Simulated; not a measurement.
# Phonons of Zn-Pt-Pt-Zn stack of (111) layers

Question: is the lattice of Zn-Pt-Pt-Zn stack of (111) layers stable, and if so, what are its coupling constant and resistivity?

Main program and level: unnamed code; DFT LDA, scalar-relativistic, plane waves, PAW; PAW set soft_1.

## (1) Set-up

The cell holds 4 atoms: 2 Zn and 2 Pt. Cell: a = 2.772 Å, b = 2.772 Å, c = 17.790 Å, α = 90.0°, β = 90.0°, γ = 120.0°. Vacuum lies along c.

Coordinates:

```cif
data_structure
_symmetry_space_group_name_H-M 'P 1'
_symmetry_Int_Tables_number 1
_cell_length_a 2.7719
_cell_length_b 2.7719
_cell_length_c 17.7896
_cell_angle_alpha 90.000
_cell_angle_beta 90.000
_cell_angle_gamma 120.000
_cell_volume 118.37
loop_
_atom_site_label
_atom_site_type_symbol
_atom_site_fract_x
_atom_site_fract_y
_atom_site_fract_z
_atom_site_occupancy
Zn1 Zn 0.00000 0.00000 0.30917 1
Pt2 Pt 0.33333 0.66667 0.43639 1
Pt3 Pt 0.66667 0.33333 0.56361 1
Zn4 Zn 0.00000 0.00000 0.69083 1
```

## (2) Rough relaxation

The start is far from rest, so a relaxation with loose thresholds does the first part.

File input.yaml:

```yaml
crystal:
  lattice:
    - [2.77186, 0.0, 0.0]
    - [-1.38593, 2.4005, 0.0]
    - [0.0, 0.0, 17.78964]
  atoms:
    - { symbol: Zn, position: [0.0, 0.0, 0.30916872] }
    - { symbol: Pt, position: [0.33333333, 0.66666667, 0.43638957] }
    - { symbol: Pt, position: [0.66666667, 0.33333333, 0.56361043] }
    - { symbol: Zn, position: [0.0, 0.0, 0.69083128] }
  periodic: [true, true, false]
kpoints:
  mp_grid: { grid: [9, 9, 1] }
hamiltonian:
  xc: lda
  pseudopotentials: { kind: paw, paw: { folder: soft_1 }, xc_functional: pbe }
scf:
  occupations: { method: gaussian, width: 0.1 }
output:
  forces: true
  stress: true
  eigenvalues: true
relax:
  adjacent_minimum: "off"
  f_tol: 0.05
  max_steps: 80
  cell: { stress_2d_tol: 0.02 }
```

On the command line:

```console
dft run input.yaml --threads 4 --pin off --max-ram 12288MiB --backend cpu --events-out ev --progress --plain --runs-dir out
```

Numbers of over 12 decimals in the logs are rounded to 6 here.

Output:

```text
Warning: crystal.periodic: the lattice vector that does not repeat stood 0.000° off the slab's normal, 17.790 Å along it as the deck builds it. The run solves the slab on a vector along the normal, 37.379 Å long, with every atom where it was (on the deck's vector they left 11.00 Å outside them, and the widest stretch free of ions among them is 2.26 Å). A fractional position that the run reports is one of the run's ce [...]
The last accepted step is kept in <dir> (removed where the run ends without a failure and the disk answers)
crystal.periodic: the lattice vector that does not repeat stood 0.000° off the slab's normal, 17.790 Å along it as the deck builds it. The run solves the slab on a vector along the normal, 37.379 Å long, with every atom where it was (on the deck's vector they left 11.00 Å outside them, and the widest stretch free of ions among them is 2.26 Å). A fractional position that the run reports is one of the run's cell, which [...]
Engine: dft, aarch64-unknown-linux-gnu
Pseudopotentials: kind: paw
Pseudopotential: Zn, paw, valence charge 12, recommended cutoff 420 eV (normal), soft_1/Zn.paw
Pseudopotential: Pt, paw, valence charge 18, recommended cutoff 420 eV (normal), soft_1/Pt.paw
Functional definition: SPW92
  exchange = slater_x
  correlation = pw_c
Crystal: 4 atoms, lattice volume = 248.716 Å³
Basis set: ecut = 420 eV, 4889 PW (Γ)
Bands: 36, of which v1, the nominal top of the filled ones, is band 30 counted from 1 (29 counted from 0)
Symmetry: 12 space group operations
Space group: P-3m1 (ITA 164), of the structure as read, at distance tolerance 6.3e-5 Å
k-points: 12 of 81
Non-local potential: Zn, projectors of the file, l = 0: 2, l = 1: 2, l = 2: 3, l = 3: 1
Non-local potential: Pt, projectors of the file, l = 0: 3, l = 1: 2, l = 2: 2, l = 3: 1
PAW form: soft (Blöchl's): semilocal exchange-correlation on the pseudo side does not see the compensation charge
PAW frozen core: Zn, regenerated for the run's functional, and the local potential with it (the file was generated under x = pbe(κ = 0.804, μ = 0.219515), c = pbe(β = 0.066725))
PAW frozen core: Pt, regenerated for the run's functional, and the local potential with it (the file was generated under x = pbe(κ = 0.804, μ = 0.219515), c = pbe(β = 0.066725))
PAW one-centre angular grid: Zn, 590 points (default); XC on 64 Gauss nodes
PAW one-centre angular grid: Pt, 590 points (default); XC on 64 Gauss nodes
Initial density: superposition of atomic densities (neutral atoms: chi_scale 0, normalization atom)
Initial wavefunctions: pseudopotential atomic-orbital guess
Functional: x = slater, c = lda
SCF iter   1: F=—  HF=-30985.801279 eV  |F-HF|=—  |Δ(HF+E_count)|=         —  Δρ=3.54e-2  dr2=3.01e0  ethr=3.10e-3  ⟨swp⟩=19.6  Hψ=4023  notcnv=0
preconditioner: auto → LDOS  [insulator: Δε(μ)=0.222 eV  Ē_g=8.586 eV  σ=0.100 eV  W_gap=0.77  n_scr=24 (ndim 8)  ℏωp=15.6 eV  f_vac=0.717  D(μ)=2.66/eV (n_scr^D=16)  ε∞_Penn≈4.3  β→1.0]
SCF iter   2: F=—  HF=-30986.441446 eV  |F-HF|=—  |Δ(HF+E_count)|=   6.40e-1  Δρ=4.76e-2  dr2=4.42e0  ethr=3.10e-3  ⟨swp⟩=4.2  Hψ=1295  notcnv=0  defer=13
SCF iter   3: F=—  HF=-30984.803633 eV  |F-HF|=—  |Δ(HF+E_count)|=    1.64e0  Δρ=7.85e-3  dr2=1.45e-1  ethr=3.10e-3  ⟨swp⟩=3.2  Hψ=1176  notcnv=0  defer=15
SCF iter   4: F=—  HF=-30984.786779 eV  |F-HF|=—  |Δ(HF+E_count)|=   1.69e-2  Δρ=4.47e-3  dr2=4.02e-2  ethr=2.42e-4  ⟨swp⟩=3.3  Hψ=1087  notcnv=0  defer=14
SCF iter   5: F=—  HF=-30984.778136 eV  |F-HF|=—  |Δ(HF+E_count)|=   8.64e-3  Δρ=9.45e-4  dr2=6.47e-3  ethr=6.70e-5  ⟨swp⟩=3.2  Hψ=968  notcnv=0  defer=14
SCF iter   6: F=—  HF=-30984.777967 eV  |F-HF|=—  |Δ(HF+E_count)|=   1.69e-4  Δρ=5.69e-4  dr2=6.30e-4  ethr=1.08e-5  ⟨swp⟩=3.3  Hψ=1045  notcnv=0  defer=14
SCF iter   7: F=—  HF=-30984.777797 eV  |F-HF|=—  |Δ(HF+E_count)|=   1.70e-4  Δρ=2.00e-4  dr2=9.11e-5  ethr=1.05e-6  ⟨swp⟩=3.9  Hψ=1084  notcnv=0  defer=14
SCF iter   8: F=—  HF=-30984.777761 eV  |F-HF|=—  |Δ(HF+E_count)|=   3.53e-5  Δρ=8.67e-5  dr2=9.82e-6  ethr=1.52e-7  ⟨swp⟩=3.1  Hψ=876  notcnv=0  defer=14
SCF iter   9: F=—  HF=-30984.777768 eV  |F-HF|=—  |Δ(HF+E_count)|=   6.51e-6  Δρ=3.50e-5  dr2=1.61e-6  ethr=1.64e-8  ⟨swp⟩=3.4  Hψ=1040  notcnv=0  defer=14
SCF iter  10: F=—  HF=-30984.777768 eV  |F-HF|=—  |Δ(HF+E_count)|=   4.58e-7  Δρ=1.23e-5  dr2=1.90e-7  ethr=2.69e-9  ⟨swp⟩=3.8  Hψ=1028  notcnv=0  defer=14
iter 11 did not close the SCF: its close was put off until two iterations running show no level that it waits for move by more than its bar (scf_convergence_deferred on its scf_iter line)
SCF iter  11: F=-30984.777767 eV  HF=-30984.777767 eV  |F-HF|=1.69e-9  |Δ(HF+E_count)|=   5.44e-8  Δρ=1.35e-6  dr2=3.49e-9  ethr=1.67e-10  ⟨swp⟩=19.3  Hψ=3066  notcnv=0
iter 12 did not close the SCF: its close was put off until two iterations running show no level that it waits for move by more than its bar (scf_convergence_deferred on its scf_iter line)
SCF iter  12: F=-30984.777767 eV  HF=-30984.777767 eV  |F-HF|=1.71e-10  |Δ(HF+E_count)|=  3.49e-10  Δρ=1.44e-7  dr2=4.61e-11  ethr=5.81e-12  ⟨swp⟩=3.9  Hψ=1766  notcnv=0
SCF iter  13: F=-30984.777767 eV  HF=-30984.777767 eV  |F-HF|=6.18e-11  |Δ(HF+E_count)|=  8.37e-11  Δρ=4.96e-8  dr2=6.40e-12  ethr=1.00e-12  ⟨swp⟩=2.2  Hψ=1227  notcnv=0
SCF 1 converged in 13 iterations: F = -30984.777767 eV  dr2 = 6.40e-12
  greatest PAW one-centre occupation: 1.000 electrons in one spin orbital (limit 2), on the Pt atom at site 2 (counted from 0), in its partial waves of l = 0
relax step   1: F+E_penalty+E_count = -30984.77776749 eV  Δ(F+E_penalty+E_count) = +0.000e0 eV  max|allowed force component| = 1.217e0 eV/Å  Δτ_max = 0.0000 Å  P = -14.216 N/m  Ω = 248.716 Å³  fix = [c, alpha, beta]  reactions: c -0.000 N/m  (13 SCF iters, dr2 threshold 1.00e-7 eV, accepted)
Crystal: 4 atoms, lattice volume = 224.973 Å³
Basis set: ecut = 420 eV, 4523 PW (Γ)
Initial density: handed on by an earlier stage of this run
Initial wavefunctions: those handed on with the density
iter 1 solved again at ethr=3.66e-4 eV; its pass at ethr=3.10e-3 eV (dr2=2.19e-1 eV) is discarded
SCF iter   1: F=—  HF=-30985.039375 eV  |F-HF|=—  |Δ(HF+E_count)|=         —  Δρ=8.62e-3  dr2=2.31e-1  ethr=3.66e-4  ⟨swp⟩=1.8  Hψ=3876  notcnv=0
preconditioner: auto → LDOS  [insulator: Δε(μ)=0.253 eV  Ē_g=9.651 eV  σ=0.100 eV  W_gap=0.60  n_scr=26 (ndim 8)  ℏωp=16.4 eV  f_vac=0.720  D(μ)=1.81/eV (n_scr^D=14)  ε∞_Penn≈3.9  β→1.0]
SCF iter   2: F=—  HF=-30985.051415 eV  |F-HF|=—  |Δ(HF+E_count)|=   1.20e-2  Δρ=8.58e-3  dr2=1.21e-1  ethr=3.66e-4  ⟨swp⟩=2.8  Hψ=972  notcnv=0
[...]
SCF iter   3: F=—  HF=-30985.103268 eV  |F-HF|=—  |Δ(HF+E_count)|=   1.12e-2  Δρ=5.13e-4  dr2=6.92e-4  ethr=6.00e-5  ⟨swp⟩=2.9  Hψ=1004  notcnv=0
SCF iter   4: F=—  HF=-30985.103187 eV  |F-HF|=—  |Δ(HF+E_count)|=   8.11e-5  Δρ=3.07e-4  dr2=3.04e-4  ethr=1.15e-6  ⟨swp⟩=4.0  Hψ=1215  notcnv=0  defer=3
SCF iter   5: F=—  HF=-30985.103129 eV  |F-HF|=—  |Δ(HF+E_count)|=   5.78e-5  Δρ=6.54e-5  dr2=1.90e-5  ethr=5.06e-7  ⟨swp⟩=2.9  Hψ=869  notcnv=0  defer=3
SCF iter   6: F=—  HF=-30985.103135 eV  |F-HF|=—  |Δ(HF+E_count)|=   5.92e-6  Δρ=2.26e-5  dr2=1.01e-6  ethr=3.17e-8  ⟨swp⟩=3.5  Hψ=1051  notcnv=0  defer=3
SCF iter   7: F=-30985.103138 eV  HF=-30985.103138 eV  |F-HF|=2.11e-7  |Δ(HF+E_count)|=   3.00e-6  Δρ=5.56e-6  dr2=6.07e-8  ethr=6.67e-10  ⟨swp⟩=17.0  Hψ=3379  notcnv=0
SCF 3 converged in 7 iterations: F = -30985.103138 eV  dr2 = 6.07e-8
relax step   3: F+E_penalty+E_count = -30985.10313817 eV  Δ(F+E_penalty+E_count) = -9.290e-2 eV  max|allowed force component| = 2.130e-1 eV/Å  Δτ_max = 0.0977 Å  P = -4.012 N/m  Ω = 235.012 Å³  energy of the carried Pulay correction = +1.153e-3 eV  fix = [c, alpha, beta]  reactions: c -0.000 N/m  (7 SCF iters, dr2 threshold 4.00e-7 eV, accepted)
[...]
relax step   4: F+E_penalty+E_count = -30985.12261081 eV  Δ(F+E_penalty+E_count) = -1.947e-2 eV  max|allowed force component| = 2.303e-1 eV/Å  Δτ_max = 0.0607 Å  P = -0.297 N/m  Ω = 232.985 Å³  energy of the carried Pulay correction = +1.330e-3 eV  fix = [c, alpha, beta]  reactions: c -0.000 N/m  (7 SCF iters, dr2 threshold 4.00e-7 eV, accepted)
[...]
relax step   5: F+E_penalty+E_count = -30985.12648353 eV  Δ(F+E_penalty+E_count) = -3.873e-3 eV  max|allowed force component| = 3.827e-3 eV/Å  Δτ_max = 0.0181 Å  P = -0.034 N/m  Ω = 232.422 Å³  energy of the carried Pulay correction = +1.379e-3 eV  fix = [c, alpha, beta]  reactions: c -0.000 N/m  (5 SCF iters, dr2 threshold 4.00e-7 eV, accepted)
[...]
relax step   6: F+E_penalty+E_count = -30985.12648732 eV  Δ(F+E_penalty+E_count) = -3.796e-6 eV  max|allowed force component| = 1.336e-4 eV/Å  Δτ_max = 0.0008 Å  P = -0.001 N/m  Ω = 232.418 Å³  energy of the carried Pulay correction = +1.379e-3 eV  fix = [c, alpha, beta]  reactions: c -0.000 N/m  (5 SCF iters, dr2 threshold 1.00e-9 eV, accepted)
Initial wavefunctions: pseudopotential atomic-orbital guess (no wavefunctions were taken with the density)
iter 1 solved again at ethr=7.02e-7 eV; its pass at ethr=3.10e-3 eV (dr2=4.21e-4 eV) is discarded
SCF iter   1: F=—  HF=-30985.124863 eV  |F-HF|=—  |Δ(HF+E_count)|=         —  Δρ=8.40e-5  dr2=3.99e-6  ethr=7.02e-7  ⟨swp⟩=6.2  Hψ=6226  notcnv=0
preconditioner: auto → LDOS  [insulator: Δε(μ)=0.355 eV  Ē_g=9.410 eV  σ=0.100 eV  W_gap=0.68  n_scr=24 (ndim 8)  ℏωp=16.2 eV  f_vac=0.719  D(μ)=2.30/eV (n_scr^D=14)  ε∞_Penn≈3.9  β→1.0]
SCF iter   2: F=—  HF=-30985.124833 eV  |F-HF|=—  |Δ(HF+E_count)|=   2.94e-5  Δρ=9.94e-5  dr2=1.43e-5  ethr=6.65e-9  ⟨swp⟩=4.6  Hψ=1438  notcnv=0
SCF iter   3: F=—  HF=-30985.124833 eV  |F-HF|=—  |Δ(HF+E_count)|=   2.90e-7  Δρ=1.05e-4  dr2=1.26e-5  ethr=6.65e-9  ⟨swp⟩=4.0  Hψ=1067  notcnv=0
SCF iter   4: F=—  HF=-30985.124828 eV  |F-HF|=—  |Δ(HF+E_count)|=   5.02e-6  Δρ=2.94e-5  dr2=1.00e-6  ethr=6.65e-9  ⟨swp⟩=2.8  Hψ=739  notcnv=0
SCF iter   5: F=—  HF=-30985.124828 eV  |F-HF|=—  |Δ(HF+E_count)|=   4.07e-7  Δρ=6.92e-6  dr2=7.00e-8  ethr=1.67e-9  ⟨swp⟩=3.8  Hψ=988  notcnv=0
SCF iter   6: F=—  HF=-30985.124828 eV  |F-HF|=—  |Δ(HF+E_count)|=   1.47e-8  Δρ=1.32e-6  dr2=3.13e-9  ethr=1.17e-10  ⟨swp⟩=3.0  Hψ=947  notcnv=0
SCF iter   7: F=—  HF=-30985.124828 eV  |F-HF|=—  |Δ(HF+E_count)|=  6.55e-11  Δρ=2.52e-7  dr2=1.68e-10  ethr=5.22e-12  ⟨swp⟩=3.4  Hψ=1020  notcnv=0
SCF iter   8: F=—  HF=-30985.124828 eV  |F-HF|=—  |Δ(HF+E_count)|=  1.49e-10  Δρ=5.90e-8  dr2=1.26e-11  ethr=1.00e-12  ⟨swp⟩=3.2  Hψ=926  notcnv=0
SCF iter   9: F=-30985.124828 eV  HF=-30985.124828 eV  |F-HF|=2.26e-10  |Δ(HF+E_count)|=  7.28e-11  Δρ=2.17e-8  dr2=1.49e-12  ethr=1.00e-12  ⟨swp⟩=16.0  Hψ=3853  notcnv=0
SCF 7 converged in 9 iterations: F = -30985.124828 eV  dr2 = 1.49e-12
relax step   7: F+E_penalty+E_count = -30985.12482764 eV  Δ(F+E_penalty+E_count) = +1.660e-3 eV  max|allowed force component| = 1.347e-4 eV/Å  Δτ_max = 0.0000 Å  P = +0.017 N/m  Ω = 232.418 Å³  fix = [c, alpha, beta]  reactions: c +0.000 N/m  stress off target by 1.67e-2 N/m on what of the cell is left free  SCF on the basis re-selected at this cell (its energy is not comparable with the rows above)  (9 SCF iters)
basis re-selected at this cell: Δ(F+E_penalty+E_count) = +1.660e-3 eV, ΔP = +0.018 N/m vs the last step (what re-selecting the basis moved, of the pressure what is left beyond the Pulay correction that the steps carried, after the strain that the cell walked since its last selection, with what the two solves' SCF thresholds leave and, on support functions, any second-order correction that the steps lacked; it is no measure of the basis error at this ecutwfc). The dense FFT grid was sized anew with the basis: this SCF ran on 18×18×250 points, the steps before it on 20×20×250, so part of this shift can come from that change (see relax.cell in the input reference). [rest of the remark cut]
SCF converged after 9 iterations
Free energy (F): -30985.124828 eV
Harris-Foulkes:  -30985.124828 eV  (|F-HF|=2.26e-10)
Internal energy: -30985.113351 eV  (E = F + TS)
E sigma→0 (E₀):  -30985.119089 eV
Entropy (-TS):   -0.011477 eV (-2.869 meV/atom)
Fermi energy:    -4.962930 eV
--- Per-component energies (eV) ---
  E_band       = -1561.812635
  E_kinetic    = 1494.757492
  E_local      = -354054.941591  (includes V_loc(G=0)·N_el)
  E_nonlocal   = 2062.198117
  E_hartree    = 175536.439511
  E_xc         = -619.706470
  E_vxc        = -648.262426  (∫ρ·V_xc dr)
  E_paw        = -22061.680371  (= ΣΔE_a)
  E_vpaw       = -1488.445013  (= ΣTr[D̂ρ^β])
  E_aug_tail   = 0.001640  (compensation charges beyond the density's cutoff)
  E_ewald      = 166653.776218
  E_core_change = 4.042103  (= ΣΔE_core)
  E_smearing   = -0.011477  (= −TS)
  E_closure    = -0.000000  (closes the sum)
  Σ components = -30985.124828   (vs F -30985.124828, Δ=0.00e0)
--- Forces (eV/Å), atoms counted from 1 ---
  atom   1  Zn    -0.00000000     0.00000000    -0.00013467
  atom   2  Pt     0.00000000     0.00000000     0.00010362
  atom   3  Pt     0.00000000    -0.00000000    -0.00010362
  atom   4  Zn    -0.00000000    -0.00000000     0.00013467
  max |Σ_I F_I| component: 3.70e-17 eV/Å
--- 2D stress c σ (N/m, compression-positive) ---
        0.016702       0.000000       0.000000
        0.000000       0.016702      -0.000000
        0.000000      -0.000000       0.000000
  P = ½ c Tr σ = 0.0167 N/m
--- Band table (eV; the first three rows and the last of 12) ---
  k-point 0: bands = [... 26 lower, -8.5934, -7.1297, -6.3322, -6.3322, -5.9632, -5.6149, -5.6149, -0.8946 (-0.8953°), ... 2 higher]
  k-point 1: bands = [... 26 lower, -8.2331, -7.2864, -6.7951, -6.4900, -6.0712, -5.6353, -4.2581, -0.6253 (-0.6258°), ... 2 higher]
  k-point 2: bands = [... 26 lower, -7.3871, -7.2821, -6.7205, -6.7109, -5.7226, -5.2697, -2.5721, 0.1364 (0.1362°), ... 2 higher]
  k-point 11: bands = [... 26 lower, -6.6200, -6.6200, -2.5295, -2.5295, -2.1728, -2.1728, -1.9497, -1.4694, ... 2 higher]
  ° read free of the cell's end (the report's vacuum.weakly_bound_levels)
--- Relaxed structure (6 steps of the walk, 6 accepted, 1 SCFs on fresh bases) ---
  F+E_penalty+E_count = -30985.12482764 eV   max|allowed force component| = 1.347e-4 eV/Å   (the final SCF, on the basis selected at the relaxed cell)
  cell:  # Å, volume = 232.4181 Å³
    - [2.679502, 0.0, 0]
    - [-1.339751, 2.320517, 0]
    - [0, 0, 37.379279]
  atoms:
    - { symbol: Zn, position: [1.2463436774942206e-18, 0, 0.148389] }
    - { symbol: Pt, position: [0.333333, 0.666667, 0.205745] }
    - { symbol: Pt, position: [0.666667, 0.333333, 0.270177] }
    - { symbol: Zn, position: [-1.2463436774942225e-18, 0, 0.327533] }
```

Wall time 18 s (4 threads of Arm Neoverse V1, shared host); peak memory 0.59 GiB.

The steps of the relaxation:

| step | energy less that of the first step (eV) | largest force component (eV/Å) | volume (Å³) |
| --- | --- | --- | --- |
| 1 | 0.0000 | 1.2170 | 248.72 |
| 2 | -0.2325 | 0.7239 | 224.97 |
| 3 | -0.3254 | 0.2130 | 235.01 |
| 4 | -0.3448 | 0.2303 | 232.99 |
| 5 | -0.3487 | 0.0038 | 232.42 |
| 6 | -0.3487 | 0.0001 | 232.42 |
| 7* | -0.3471 | 0.0001 | 232.42 |

Relaxation steps marked * repeat the geometry before them on a plane-wave basis chosen anew for their cell, so energy and pressure can jump there.

Forces are held to the 12 operations that the run works with; a distortion that breaks them can't arise in this run.

| cell as run | before | after | change |
| --- | --- | --- | --- |
| a (Å) | 2.772 | 2.680 | -3.3 % |
| b (Å) | 2.772 | 2.680 | -3.3 % |

The atoms that moved most (Å, along periodic axes as changes of fractional coordinates times the final cell, across vacuum about the mean position):

| atom | dx | dy | dz | length |
| --- | --- | --- | --- | --- |
| Pt3 | 0.000 | 0.000 | 0.073 | 0.073 |
| Pt2 | 0.000 | 0.000 | -0.073 | 0.073 |
| Zn4 | 0.000 | 0.000 | -0.047 | 0.047 |
| Zn1 | 0.000 | 0.000 | 0.047 | 0.047 |

Final coordinates:

```cif
data_structure
_symmetry_space_group_name_H-M 'P 1'
_symmetry_Int_Tables_number 1
_cell_length_a 2.6795
_cell_length_b 2.6795
_cell_length_c 37.3793
_cell_angle_alpha 90.000
_cell_angle_beta 90.000
_cell_angle_gamma 120.000
_cell_volume 232.42
loop_
_atom_site_label
_atom_site_type_symbol
_atom_site_fract_x
_atom_site_fract_y
_atom_site_fract_z
_atom_site_occupancy
Zn1 Zn 0.00000 0.00000 0.14839 1
Pt2 Pt 0.33333 0.66667 0.20575 1
Pt3 Pt 0.66667 0.33333 0.27018 1
Zn4 Zn 0.00000 0.00000 0.32753 1
```

Numbers from this step:

```yaml
metallic_on_mesh: yes
gap_on_the_k_mesh: 0 eV
```

The relaxation ends with a largest force component of 1.4e-4 eV/Å.

## (3) Relaxing cell and atoms

The structure is brought to rest under this functional.

input.yaml, the sections that differ from step 2:

```yaml
crystal:
  lattice:
    - [2.679502429, 0.0, 0.0]
    - [-1.3397512145, 2.320517173, 0.0]
    - [0.0, 0.0, 37.3792790878]
  atoms:
    - { symbol: Zn, position: [0.0, 0.0, 0.1483890534] }
    - { symbol: Pt, position: [0.3333333333, 0.6666666667, 0.2057454024] }
    - { symbol: Pt, position: [0.6666666667, 0.3333333333, 0.2701770989] }
    - { symbol: Zn, position: [0.0, 0.0, 0.3275334479] }
  periodic: [true, true, false]
kpoints:
  mp_grid: { grid: [12, 12, 1] }
relax:
  adjacent_minimum: "off"
  f_tol: 0.005
  max_steps: 80
  cell: { stress_2d_tol: 0.02 }
# hamiltonian, scf, output: as in step 2
```

Output:

```text
[the first part of the log is left out]
  E_ewald      = 166287.647098
  E_core_change = 4.042103  (= ΣΔE_core)
  E_smearing   = -0.011856  (= −TS)
  E_closure    = 0.000000  (closes the sum)
  Σ components = -30985.100024   (vs F -30985.100024, Δ=0.00e0)
--- Forces (eV/Å), atoms counted from 1 ---
  atom   1  Zn     0.00000000     0.00000000     0.00005724
  atom   2  Pt     0.00000000     0.00000000    -0.00010219
  atom   3  Pt    -0.00000000    -0.00000000     0.00010219
  atom   4  Zn    -0.00000000    -0.00000000    -0.00005724
[...]
° read free of the cell's end (the report's vacuum.weakly_bound_levels)
--- Relaxed structure (5 steps of the walk, 5 accepted, 1 SCFs on fresh bases) ---
[...]
cell:  # Å, volume = 233.2052 Å³
    - [2.684036, 0.0, 0]
    - [-1.342018, 2.324443, 0]
    - [0, 0, 37.3792790878]
  atoms:
    - { symbol: Zn, position: [3.314052310209247e-19, 0, 0.148710] }
    - { symbol: Pt, position: [0.333333, 0.666667, 0.205787] }
    - { symbol: Pt, position: [0.666667, 0.333333, 0.270135] }
    - { symbol: Zn, position: [-3.31405231020926e-19, 0, 0.327212] }
[key lines of the parts left out:]
P = ½ c Tr σ = -0.0039 N/m
```

Run time: 20 s. Hardware: 4 threads; peak memory 0.64 GiB; 76 s of CPU time.

The steps of the relaxation:

| step | energy less that of the first step (eV) | largest force component (eV/Å) | volume (Å³) |
| --- | --- | --- | --- |
| 1 | 0.0000 | 0.0308 | 232.42 |
| 2 | -0.0004 | 0.0162 | 232.98 |
| 3 | -0.0005 | 0.0110 | 233.13 |
| 4 | -0.0005 | 0.0086 | 233.24 |
| 5 | -0.0005 | 0.0001 | 233.21 |
| 6 | -0.0006 | 0.0001 | 233.21 |

The log counts 1 steps on a newly chosen plane-wave basis, not all of them marked here; energy and pressure can jump at such steps.

| cell as run | before | after | change |
| --- | --- | --- | --- |
| a (Å) | 2.680 | 2.684 | +0.2 % |
| b (Å) | 2.680 | 2.684 | +0.2 % |

The atoms that moved most (Å, along periodic axes as changes of fractional coordinates times the final cell, across vacuum about the mean position):

| atom | dx | dy | dz | length |
| --- | --- | --- | --- | --- |
| Zn4 | 0.000 | 0.000 | -0.012 | 0.012 |
| Zn1 | 0.000 | 0.000 | 0.012 | 0.012 |

The relaxed structure:

```cif
data_structure
_symmetry_space_group_name_H-M 'P 1'
_symmetry_Int_Tables_number 1
_cell_length_a 2.6840
_cell_length_b 2.6840
_cell_length_c 37.3793
_cell_angle_alpha 90.000
_cell_angle_beta 90.000
_cell_angle_gamma 120.000
_cell_volume 233.21
loop_
_atom_site_label
_atom_site_type_symbol
_atom_site_fract_x
_atom_site_fract_y
_atom_site_fract_z
_atom_site_occupancy
Zn1 Zn 0.00000 0.00000 0.14871 1
Pt2 Pt 0.33333 0.66667 0.20579 1
Pt3 Pt 0.66667 0.33333 0.27014 1
Zn4 Zn 0.00000 0.00000 0.32721 1
```

(Continued in part 2 of 3.)

[Logs are printed without paths, hosts, clocks, repeated set-up lines and the standing remarks that a program may print on its own settings, such as how far it seeks lower states.]

[Hosts, paths, dates, database ids (printed as entryN), source tags and the programs' standing remarks are cut or masked in the printed files.]
